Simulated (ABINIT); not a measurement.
Consider GeBr2, space group P-3m1.

```
Ge Br
1.0
     3.91638    0.00000    0.00000
    -1.95819    3.39169    0.00000
     0.00000    0.00000    6.10029
Ge Br
1 2
Cartesian
  0.0000 0.0000 0.0000
  0.0000 2.2611 1.5950
  1.9582 1.1306 4.5053
```

Computed with ABINIT 10.8.3: DFT LDA, scalar-relativistic, plane waves, HGH norm-conserving pseudopotentials. Settings: cutoff 20 Ha, 6×6×4 k-mesh, nonlocal form Legendre, fixed occupations, acoustic sum rule “1”, chneut 1.

The structure was built from a prototype and need not be the compound's stable phase.

Q: Give the static dielectric tensor (ions relaxed, fixed cell) at this level of theory.

With one main axis (trigonal system), two principal values must be equal and the third, along that axis, is free. Polar modes add to the electronic screening, so the static value lies above ε∞ (6.71 on average), here by 28.92. The principal values of the static dielectric tensor (ions relaxed, fixed cell) are 6.05, 50.41 and 50.41.

Static dielectric tensor (ions relaxed, fixed cell):

```
50.41  0.00  0.00
 0.00 50.41  0.00
 0.00  0.00  6.05
```

Wall times in the study that this comes from, which may hold more runs than are used here (ABINIT, LDA, GeBr2, 3 atoms, k-mesh 6×6×4, cutoff 20 Ha), on shared hosts:

| run | hardware | wall time |
| --- | --- | --- |
| single point | 4 MPI ranks of Arm Neoverse V1 | 5 s |
| zone-centre linear response | 4 MPI ranks of Arm Neoverse V1 | 2.4 min |
| zone-centre analysis | 1 thread of Arm Neoverse V1 | 0.67 s |

Each time is that of one step. Some steps read the files of earlier runs, which need not all be listed here.

[Host names and launcher messages were left out of these logs when they were recorded.]

[Logs are printed without paths, hosts, clocks, repeated set-up lines and the standing remarks that a program may print on its own settings, such as how far it seeks lower states.]

[Hosts, paths, dates, database ids (printed as entryN), source tags and the programs' standing remarks are cut or masked in the printed files.]
